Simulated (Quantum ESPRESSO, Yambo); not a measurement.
# A GW chain in Yambo: CaO (honeycomb monolayer), part 2 of 2

Wanted: ground state, empty states, screening and self-energy for CaO (honeycomb monolayer).

Quantum ESPRESSO 7.5 and Yambo 5.3.0; PBE and many-body steps on it, plane waves. Known limits of the many-body steps: not at the basis limit.

So far. Step 3 (Bands along the symmetry lines): The gap is 2.570 eV, −0.015 eV from the run before at this level. Step 4 (Empty states on the mesh, 6×6×1 mesh, 459 bands): On this mesh the gap is 2.570 eV.

**5. Conversion and set-up**

This step: Yambo 5.3.0; conversion and set-up on PBE, plane waves, norm-conserving pseudopotentials.

The states are converted to the many-body program's format and the q mesh is built.

Started as:

```console
$ (cd o/x.save; p2y > p2y.log; mv SAVE ../..); yambo > setup.log
```

Log:

```text
 Yambo, version 5.3.0

 [02] CORE Variables Setup
 =========================

  [02.01] Unit cells
  ==================

  Cell kind             :  HCP
  Atoms in the cell     :  Ca  O
  number of Ca atoms    :  1
  number of O  atoms    :  1

  List of atomic masses
  Mass of Ca    :  40.07800
  Mass of O     :  15.99900

  List of atomic coordinates    : [cc]
  Ca1       :  0.21763E-10   4.1128       13.227      order 1
  O1       :   3.56183   2.05642  13.22954  order 2

  Alat factors          :   7.12365   6.16926  26.45617 [a.u.]
  Direct lattice volume :   1162.69    [a.u.]
  Direct lattice vectors:  A[ 1 ]  A[ 2 ]  A[ 3 ]
   A[ 1 ]:   1.0000     -0.91894E-10   0.0000      [iru]
    7.1237     -0.56692E-09   0.0000      [cc]
   A[ 2 ]: -0.500000  1.000000  0.000000  [iru]
  -3.561826  6.169263  0.000000  [cc]
   A[ 3 ]:  0.000000  0.000000  1.000000  [iru]
    0.00000   0.00000  26.45617  [cc]

  Recip. lattice volume :  0.213342 [a.u.]
  Recip. lattice vectors:  B[ 1 ]  B[ 2 ]  B[ 3 ]
   B[ 1 ]:  1.000000  0.500000  0.000000  [iku]
   0.882017  0.509233 -0.000000  [cc]
   B[ 2 ]:  0.91894E-10   1.0000       0.0000      [iku]
   0.81052E-10   1.0185      -0.0000      [cc]
   B[ 3 ]:  0.000000  0.000000  1.000000  [iku]
  -0.000000 -0.000000  0.237494  [cc]

  [02.02] Symmetries
  ==================

  Inversion symmetry    : yes
  Spatial inversion     : no
  Inversion index       :   7
  K-space Time-reversal : yes
  Magnetic symmetries   : no
  Time-reversal derived K-space symmetries:   7  12
  Group table correct   : yes
  Symmetries units      :  [cc]

   [S  1]:   1.0000     -0.93984E-26   0.0000      0.99794E-17   1.0000       0.0000       0.0000       0.0000       1.0000
   [S  2]: -0.500000  0.866025  0.000000 -0.866025 -0.500000  0.000000  0.000000  0.000000  1.000000
   [S  3]: -0.500000 -0.866025  0.000000  0.866025 -0.500000  0.000000  0.000000  0.000000  1.000000
   [S  4]:  -1.0000      0.15916E-09   0.0000      0.18379E-09   1.0000       0.0000       0.0000       0.0000       1.0000
   [S  5]:  0.500000  0.866025  0.000000  0.866025 -0.500000  0.000000  0.000000  0.000000  1.000000
   [S  6]:  0.500000 -0.866025  0.000000 -0.866025 -0.500000  0.000000  0.000000  0.000000  1.000000
   [S* 7]:  -1.0000      0.93984E-26  -0.0000     -0.99794E-17  -1.0000      -0.0000      -0.0000      -0.0000      -1.0000
   [S* 8]:  0.500000 -0.866025 -0.000000  0.866025  0.500000 -0.000000 -0.000000 -0.000000 -1.000000
   [S* 9]:  0.500000  0.866025 -0.000000 -0.866025  0.500000 -0.000000 -0.000000 -0.000000 -1.000000
   [S*10]:   1.0000     -0.15916E-09  -0.0000     -0.18379E-09  -1.0000      -0.0000      -0.0000      -0.0000      -1.0000
   [S*11]: -0.500000 -0.866025 -0.000000 -0.866025  0.500000 -0.000000 -0.000000 -0.000000 -1.000000
   [S*12]: -0.500000  0.866025 -0.000000  0.866025  0.500000 -0.000000 -0.000000 -0.000000 -1.000000

  [02.03] Reciprocal space
[...]
BZ  K-points                                      :   36

  K/Q-points units:
  rlu = crystal or reduced units; cc = cartesian coordinates; iku = interal k-units

  K [1]          [rlu]:  0.000000  0.000000  0.000000
         WF components:  12023
  K [2]          [rlu]: -0.31933E-27  0.16667       0.0000
         WF components:  12029
  K [3]          [rlu]:  0.14387E-25  0.33333       0.0000
         WF components:  11982
  K [4]          [rlu]: -0.40506E-26 -0.50000       0.0000
         WF components:  11970
  K [5]          [rlu]:  0.166667  0.166667  0.000000
         WF components:  11997
  K [6]          [rlu]:  0.166667  0.333333  0.000000
         WF components:  11987
  K [7]          [rlu]:  0.333333  0.333333  0.000000
         WF components:  11964

  [02.05] Energies & Occupations
  ==============================

  [X] === General ===
  [X] Electronic Temperature                        :  0.000000  0.000000 [eV K]
  [X] Bosonic    Temperature                        :  0.000000  0.000000 [eV K]
  [X] Finite Temperature mode                       : no
  [X] El. density                                   :  0.92865E+23 [cm-3]
  [X] Fermi Level                                   : -2.375953 [eV]

  [X] === Gaps and Widths ===
  [X] Conduction Band Min                           :  2.570495 [eV]
  [X] Valence Band Max                              :  0.000000 [eV]
  [X] Filled Bands                                  :   8
  [X] Empty Bands                                   :     9   459
  [X] Direct Gap                                    :  2.985018 [eV]
  [X] Direct Gap localized at k                     :  1
  [X] Indirect Gap                                  :  2.570495 [eV]
  [X] Indirect Gap between kpts                     :   4   1
  [X] Last valence band width                       :  0.429781 [eV]
  [X] 1st conduction band width                     :  2.696755 [eV]

  E @ K [1]:  [eV]
  -37.77164 -19.07240 -18.66868 -18.66868 -14.69908  -0.83953  -0.83953  -0.41452
[...]
occ @ K [1]
[...]
E @ K [2]:  [eV]
[...]
occ @ K [2]
[...]
E @ K [3]:  [eV]
[...]
occ @ K [3]
[...]
E @ K [4]:  [eV]
[...]
occ @ K [4]
[...]
E @ K [5]:  [eV]
[...]
occ @ K [5]
[...]
E @ K [6]:  [eV]
[...]
occ @ K [6]
[...]
E @ K [7]:  [eV]
[...]
occ @ K [7]
   2.000000  2.000000  2.000000  2.000000  2.000000  2.000000  2.000000  2.000000
   0.000000  0.000000  0.000000  0.000000  0.000000  0.000000  0.000000  0.000000

 [03] Transferred momenta grid and indexing
 ==========================================

 IBZ Q-points                                      :   7
 BZ  Q-points                                      :   36

 K/Q-points units:
 rlu = crystal or reduced units; cc = cartesian coordinates; iku = interal k-units

 Q [1]          [rlu]:  0.000000  0.000000  0.000000
 Q [2]          [rlu]:  0.19205E-17  0.16667       0.0000
 Q [3]          [rlu]:  0.38411E-17  0.33333       0.0000
 Q [4]          [rlu]: -0.57616E-17 -0.50000       0.0000
 Q [5]          [rlu]:  0.166667  0.166667  0.000000
 Q [6]          [rlu]:  0.166667  0.333333  0.000000
 Q [7]          [rlu]:  0.333333  0.333333  0.000000

  [03.01] X indexes
  =================

   [03.01.01] Sigma indexes
   ========================

 [06] Game Over & Game summary
```

**6. Screening and self-energy, 6×6×1 mesh, 217 bands, screening to 176.9 eV**

G0W0 replaces the xc potential by the self-energy, built once from these orbitals. Only a window of levels is corrected, while the sums run over the empty bands that the input names.

This step: G0W0 on PBE, plane waves, norm-conserving pseudopotentials.

Input file gw2.in:

```
HF_and_locXC
gw0
dyson
ppa
em1d
rim_cut
rim_w
RandQpts= 3000000
RandGvec= 100 RL
CUTGeo= "slab z"
RandGvecW= 9 RL
EXXRLvcs= 72 Ry
VXCRLvcs= 288 Ry
Chimod= "HARTREE"
% BndsRnXp
 1 | 217 |
%
NGsBlkXp= 13 Ry
% LongDrXp
 1 | 1 | 0 |
%
% GbndRnge
 1 | 217 |
%
DysSolver= "n"
ExtendOut
PPAPntXp= 27.21138 eV
% QPkrange
 4 | 4 | 7 | 10 |
 1 | 1 | 7 | 10 |
%
```

Started as:

```console
$ OMP_NUM_THREADS=1 mpirun -n 4 yambo -F gw2.in -J gw2 -C gw2 > gw2.log
```

Log:

```text
 Yambo, version 5.3.0

 [02] CORE Variables Setup
 =========================

  [... cell, symmetries and grids as in the set-up ...]

  [02.05] Energies & Occupations
  ==============================

  [X] === General ===
  [X] Electronic Temperature                        :  0.000000  0.000000 [eV K]
  [X] Bosonic    Temperature                        :  0.000000  0.000000 [eV K]
  [X] Finite Temperature mode                       : no
  [X] El. density                                   :  0.92865E+23 [cm-3]
  [X] Fermi Level                                   : -2.375953 [eV]

  [X] === Gaps and Widths ===
  [X] Conduction Band Min                           :  2.570495 [eV]
  [X] Valence Band Max                              :  0.000000 [eV]
  [X] Filled Bands                                  :   8
  [X] Empty Bands                                   :     9   459
  [X] Direct Gap                                    :  2.985018 [eV]
  [X] Direct Gap localized at k                     :  1
  [X] Indirect Gap                                  :  2.570495 [eV]
  [X] Indirect Gap between kpts                     :   4   1
  [X] Last valence band width                       :  0.429781 [eV]
  [X] 1st conduction band width                     :  2.696755 [eV]

 [03] Transferred momenta grid and indexing
 ==========================================

 IBZ Q-points                                      :   7
 BZ  Q-points                                      :   36

 K/Q-points units:
 rlu = crystal or reduced units; cc = cartesian coordinates; iku = interal k-units

 Q [1]          [rlu]:  0.000000  0.000000  0.000000
 Q [2]          [rlu]:  0.19205E-17  0.16667       0.0000
 Q [3]          [rlu]:  0.38411E-17  0.33333       0.0000
 Q [4]          [rlu]: -0.57616E-17 -0.50000       0.0000
 Q [5]          [rlu]:  0.166667  0.166667  0.000000
 Q [6]          [rlu]:  0.166667  0.333333  0.000000
 Q [7]          [rlu]:  0.333333  0.333333  0.000000

 [04] Coloumb potential Random Integration (RIM)
 ===============================================

 Performing RIM of v_slab

  [04.01] RIM initialization
  ==========================

  * Diagonal components only detected *

  8 x (sBL volume)        :  0.047409 [a.u.]
  sBZ random points       :  3000000
  Points outside the sBZ  :  24001124
  RL volume               :  0.213342 [a.u.]
  Integrated volume       :  0.213332 [a.u.]

  [04.02] RIM integrals
  =====================

  Gamma point sphere radius             :  0.039857 [a.u.]
  Points outside the sphere             :  2398760
  [Int_sBZ(q=0) 1/q^2]*(Vol_sBZ)^(-1/3) =:  7.457720
                                 should be <:  7.795600

  Summary of Coulomb integrals for non-metallic bands |Q|[au] RIM/Bare

  Q [1] 0.100000E-4 0.956658 * Q [2] 0.169744 0.983619
  Q [5] 0.294006 1.020079 * Q [3] 0.339489 1.020790
  Q [6] 0.449101 1.016696 * Q [4] 0.509233 1.014242
  Q [7] 0.588012 1.011019
  Non-periodic chartesian directions : none
  Optical renormalization            :  26.45617 [au]
  Polarizability dimension           : length

 [05] Coloumb potential CutOffslab
 =================================

 Cut directionsZ
 Slab Cutoff:Z
 Symmetry test passed : yes

 [06] Dipoles
 ============

  [06.01] Setup: observables and procedures
  =========================================

 [07] Dynamic Dielectric Matrix (PPA)
 ====================================

 [WR./gw2//ndb.pp]---------------------------------------------------------------
  Brillouin Zone Q/K grids (IBZ/BZ)                :    7   36    7   36
  RL vectors                                       :  14579 [WF]
  Coulomb cutoff potential                         : slab z
  Electronic Temperature                           :  0.000000 [K]
  Bosonic    Temperature                           :  0.000000 [K]
  PPA    diel. fun.  energies                      : Perdew, Burke & Ernzerhof(X)+Perdew, Burke & Ernzerhof(C)
  wavefunctions                                    : Perdew, Burke & Ernzerhof(X)+Perdew, Burke & Ernzerhof(C)
  Global Gauge                                     : length
  X matrix size                                    :   925
  X band range                                     :    1  217
  X e/h energy range                               : -1.000000 -1.000000 [eV]
  X Time ordering                                  : R
  X Hxc Kernel                                     : HARTREE
  X Drude frequency                                :  0.000000  0.000000
  X poles                                          :  100.0000 [o/o]
  RL vectors in the sum                            :  14579
  [r,Vnl] included                                 : yes
  Field direction                                  :  0.707107E-5  0.707107E-5   0.00000
  BZ energy Double Grid                            : no
  BZ energy DbGd points                            : 0
  BZ Q point size factor                           : -1.000000
  X Optical Averaged directions                    : none

 [08] Local Exchange-Correlation + Non-Local Fock
 ================================================

 [VXC] Plane waves :   95969
 [EXS] Plane waves :  12035

 QP @ state[ 1 ] K range:  1  1
 QP @ state[ 1 ] b range:   7  10
 QP @ state[ 2 ] K range:   4   4
 QP @ state[ 2 ] b range:   7  10

 [xc] Functional : Perdew, Burke & Ernzerhof(X)+Perdew, Burke & Ernzerhof(C)
 [xc] LIBXC used to calculate xc functional
  PP Number of Atomic Species                      :  2
  NLCC RL compoments                               :   95969
  PP Number of Atomic Species                      :  2
  NLCC RL compoments                               :   95969

 [xc] E_xc :  -8.715944 [Ha]
      E_xc :  -17.43189 [Ry]

  Local XC kind (lXC) : Perdew, Burke & Ernzerhof(X)+Perdew, Burke & Ernzerhof(C)
  Non-Local XC kind (nlXC) : Hartree-Fock

  Corrections @ K [1] :  [eV]
 <7|nlXC|7> = -23.45888  0.75211E-17 <7|lXC|7> = -18.01763 -0.37763E-15
 <8|nlXC|8> = -20.90460 -0.11273E-16 <8|lXC|8> = -15.80511  0.18882E-15
 <9|nlXC|9> = -1.643512 -0.35202E-18 <9|lXC|9> = -4.277265  0.000000
 <10|nlXC|10> = -1.985724  0.90439E-18 <10|lXC|10> = -3.655656 -0.94408E-16

  Corrections @ K [4] :  [eV]
 <7|nlXC|7> = -21.63428 -0.13638E-16 <7|lXC|7> = -16.55671  0.18882E-15
 <8|nlXC|8> = -24.49233  0.40303E-17 <8|lXC|8> = -19.09007  0.18882E-15
 <9|nlXC|9> = -3.742871 -0.35036E-18 <9|lXC|9> = -8.189137 -0.47204E-16
 <10|nlXC|10> = -3.678272 -0.47492E-19 <10|lXC|10> = -7.611162 -0.94408E-16

 [09] Dyson equation: Newton solver
 ==================================

  [09.01] RIM-W interpolation
  ===========================

  [WARNING] RIM-W works only for 2D semiconductors with slab cutoff
  Found compatible q grid: 2D
  q_min[ 1 ]:  0.16667      0.49006E-11   0.0000     [rlu]
   0.166667  0.083333  0.000000 [iku]
  q_min[ 2 ]:  0.19205E-17  0.16667       0.0000     [rlu]
   0.15316E-10  0.16667       0.0000     [iku]
  G-vectors :   9
  G-vectors loaded:   61
  Number of interpolated frequencies:  2

  Evaluating coefficients q = 0
  Evaluating coefficients q = 0

  [09.02] RIM-W integrals
  =======================

  8 x (sBL volume)        :  0.047409 [a.u.]
  sBZ random points       :  3000000
  Points outside the sBZ  :  24001124
  RL volume               :  0.213342 [a.u.]
  Integrated volume       :  0.213332 [a.u.]

  [09.03] RIM integrals
  =====================

  Comparison between head Wc = W - v averages: < Wc > [au] RIM-W/RIM

   < -Wc [Q = 1] > 0.933120E-2 0.439291E-5 * < -Wc [Q = 2] > 0.002499 0.002396
   < -Wc [Q = 3] > 0.507950E-3 0.499397E-3 * < -Wc [Q = 4] > 0.173427E-3 0.171527E-3
   < -Wc [Q = 5] > 0.726787E-3 0.712812E-3 * < -Wc [Q = 6] > 0.245997E-3 0.243355E-3
   < -Wc [Q = 7] > 0.117008E-3 0.116256E-3

  Comparison between head Wc = W - v averages: < Wc > [au] RIM-W/RIM

   < -Wc [G = 1,G`=0] > 0.933120E-2 0.439291E-5 * < -Wc [G = 2,G`=0] >-0.001079 0.000000
   < -Wc [G = 3,G`=0] >-0.001079 0.000000 * < -Wc [G = 4,G`=0] > 0.826858E-4  0.00000
   < -Wc [G = 5,G`=0] > 0.826858E-4  0.00000 * < -Wc [G = 6,G`=0] >-0.529066E-4  0.00000
   < -Wc [G = 7,G`=0] >-0.529066E-4  0.00000 * < -Wc [G = 8,G`=0] > 0.666061E-5  0.00000
   < -Wc [G = 9,G`=0] > 0.666061E-5  0.00000

 [10] G0W0 (W PPA)
 =================

 [  GW  ] Bands range     :    1  217
 [GW/PPA] G damping       :  0.100000 [eV]

 QP @ state[ 1 ] K range:  1  1
 QP @ state[ 1 ] b range:   7  10
 QP @ state[ 2 ] K range:   4   4
 QP @ state[ 2 ] b range:   7  10

  Sc/G bands                                       :    1  217
  Sc/G damping                                     :  0.100000 ev
  Sc bands terminator                              : no
  Sx RL components                                 :  12035

  QP @ state[ 1 ] K range                          :  1  1
  QP @ state[ 1 ] b range                          :   7  10
  QP @ state[ 2 ] K range                          :   4   4
  QP @ state[ 2 ] b range                          :   7  10
  GF energies kind                                 : Perdew, Burke & Ernzerhof(X)+Perdew, Burke & Ernzerhof(C)
  GF WF`s kind                                     : Perdew, Burke & Ernzerhof(X)+Perdew, Burke & Ernzerhof(C)
  Xs energies kind                                 : Perdew, Burke & Ernzerhof(X)+Perdew, Burke & Ernzerhof(C)
  Xs WF`s kind                                     : Perdew, Burke & Ernzerhof(X)+Perdew, Burke & Ernzerhof(C)

 [14] Game Over & Game summary
```

Numbers from this step:

* G0W0 gap on the points computed: 4.925 eV
* starting gap on the mesh: 2.570 eV
* k of the valence top: 0, -0.5, 0
* k of the conduction bottom: 0, 0, 0
* least direct G0W0 gap on the computed points: 5.674 eV
* Z at the valence top: 0.7885
* Z at the conduction bottom: 0.9126

The gap on the mesh goes from 2.57 eV to 4.93 eV, a correction of +2.35 eV.

Limits: finite bands, cutoff and mesh. v1 is the top filled band, c1 the lowest empty one. The levels before and after the correction (eV, zero at the valence-band top of each column):

```tsv
	conduction bottom	valence top
Kohn-Sham	2.57	0.00
G0W0	4.93	0.00
```

```tsv
	level	energy (eV)
Kohn-Sham	Γ v2	-0.840
Kohn-Sham	Γ v1	-0.415
Kohn-Sham	Γ c1	2.571
Kohn-Sham	Γ c2	3.886
Kohn-Sham	(0 -0.5 0) v2	-0.469
Kohn-Sham	(0 -0.5 0) v1	0.000
Kohn-Sham	(0 -0.5 0) c1	5.228
Kohn-Sham	(0 -0.5 0) c2	5.842
G0W0	Γ v2	-0.926
G0W0	Γ v1	-0.749
G0W0	Γ c1	4.925
G0W0	Γ c2	6.076
G0W0	(0 -0.5 0) v2	-0.675
G0W0	(0 -0.5 0) v1	0.000
G0W0	(0 -0.5 0) c1	8.542
G0W0	(0 -0.5 0) c2	8.889
```

**7. Where the time went**

Times are wall times on the hardware named with each run, good to a factor of about two.

```tsv
step	time	memory (GiB)
ground state	11 s	0.44
bands along the symmetry lines	12 s	0.35
empty states on the mesh	3.1 min	2.1
```

**8. Outcome**

```yaml
pbe_gap: 2.57 eV, indirect
g0w0_gap_on_the_mesh: 4.93 eV
gw_settings: 6×6×1 mesh, 217 bands, screening to 176.9 eV, Godby-Needs plasmon pole
known_limits: not at the basis limit
```

What this shows: G0W0 moves the gap on the mesh from 2.57 eV to 4.93 eV (+2.35 eV), with Z of 0.79 and 0.91 at the edges. Only 2 of the mesh's irreducible points were corrected, so a valley elsewhere could overtake. The dearest step here is «screening and self-energy». Bands and cutoff are finite, so the gap is not at the basis limit. The miss can reach some tenths of an eV and take either sign; the mesh is an error of its own. In the G0W0 run levels were corrected at 2 k points alone, so a gap called «on the mesh» is the least over those, and an edge elsewhere would be missed.

[Paths, hosts, dates, memory and timing lines, banners, echoed tables and standing remarks are left out of the program output.]

[Logs are printed without paths, hosts, clocks, repeated set-up lines and the standing remarks that a program may print on its own settings, such as how far it seeks lower states.]

[Runs of the session that timed out or met a known fault of the program may be left out.]

[Hosts, paths, dates, database ids (printed as entryN), source tags and the programs' standing remarks are cut or masked in the printed files.]
